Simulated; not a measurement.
```
! title: 3-layer puckered SnS (AB) in a perpendicular field
! method: plane-wave DFT, PBE-D3(BJ), built-in PAW (and 1 further level or step)
! program: unnamed code
! settings of one run: cutoff 420 eV, 10×12×1 k-mesh, Fermi-Dirac occupations, smearing width 0.05 eV, 3 layers, stack 3-layer puckered SnS (AB), PAW set soft 2
! cost: 9 runs, 13 min in all on 4 threads of Intel Xeon Platinum 8559C (Emerald Rapids), shared host (the runs of this entry)
! notes: The program’s warnings: xc potential rough in thin density. Semilocal functionals give gaps that are too small, and excitons are not included. Spin-orbit coupling is left out, which matters for the bands of elements this heavy.
! gap without field: 0.953 eV
! ionisation energy, upper face: 4.39 eV
! electron affinity, upper face: 3.43 eV
! equivalent conductor thickness, atoms held: 16.0 Å
CELL_PARAMETERS angstrom
4.16811 0.00000 0.00000
0.00000 4.03748 0.00000
0.00000 0.00000 32.18756
ATOMIC_POSITIONS crystal
Sn 0.02658 0.00000 0.27961
S 0.46673 0.50000 0.28943
S 0.96739 0.00000 0.35984
Sn 0.53330 0.50000 0.36978
Sn 0.03717 0.50000 0.45481
S 0.46883 0.00000 0.46454
S 0.96883 0.50000 0.53546
Sn 0.53717 0.00000 0.54519
Sn 0.03330 0.00000 0.63022
S 0.46739 0.50000 0.64016
S 0.96673 0.00000 0.71057
Sn 0.52658 0.50000 0.72039
```

[Logs are printed without paths, hosts, clocks, repeated set-up lines and the standing remarks that a program may print on its own settings, such as how far it seeks lower states.]

[Hosts, paths, dates, database ids (printed as entryN), source tags and the programs' standing remarks are cut or masked in the printed files.]

[Maps of the electrostatic potential energy from the program leave out the sawtooth potential of an applied field or a dipole correction, so their vacuum need not be flat; planar profiles and work functions include it.]
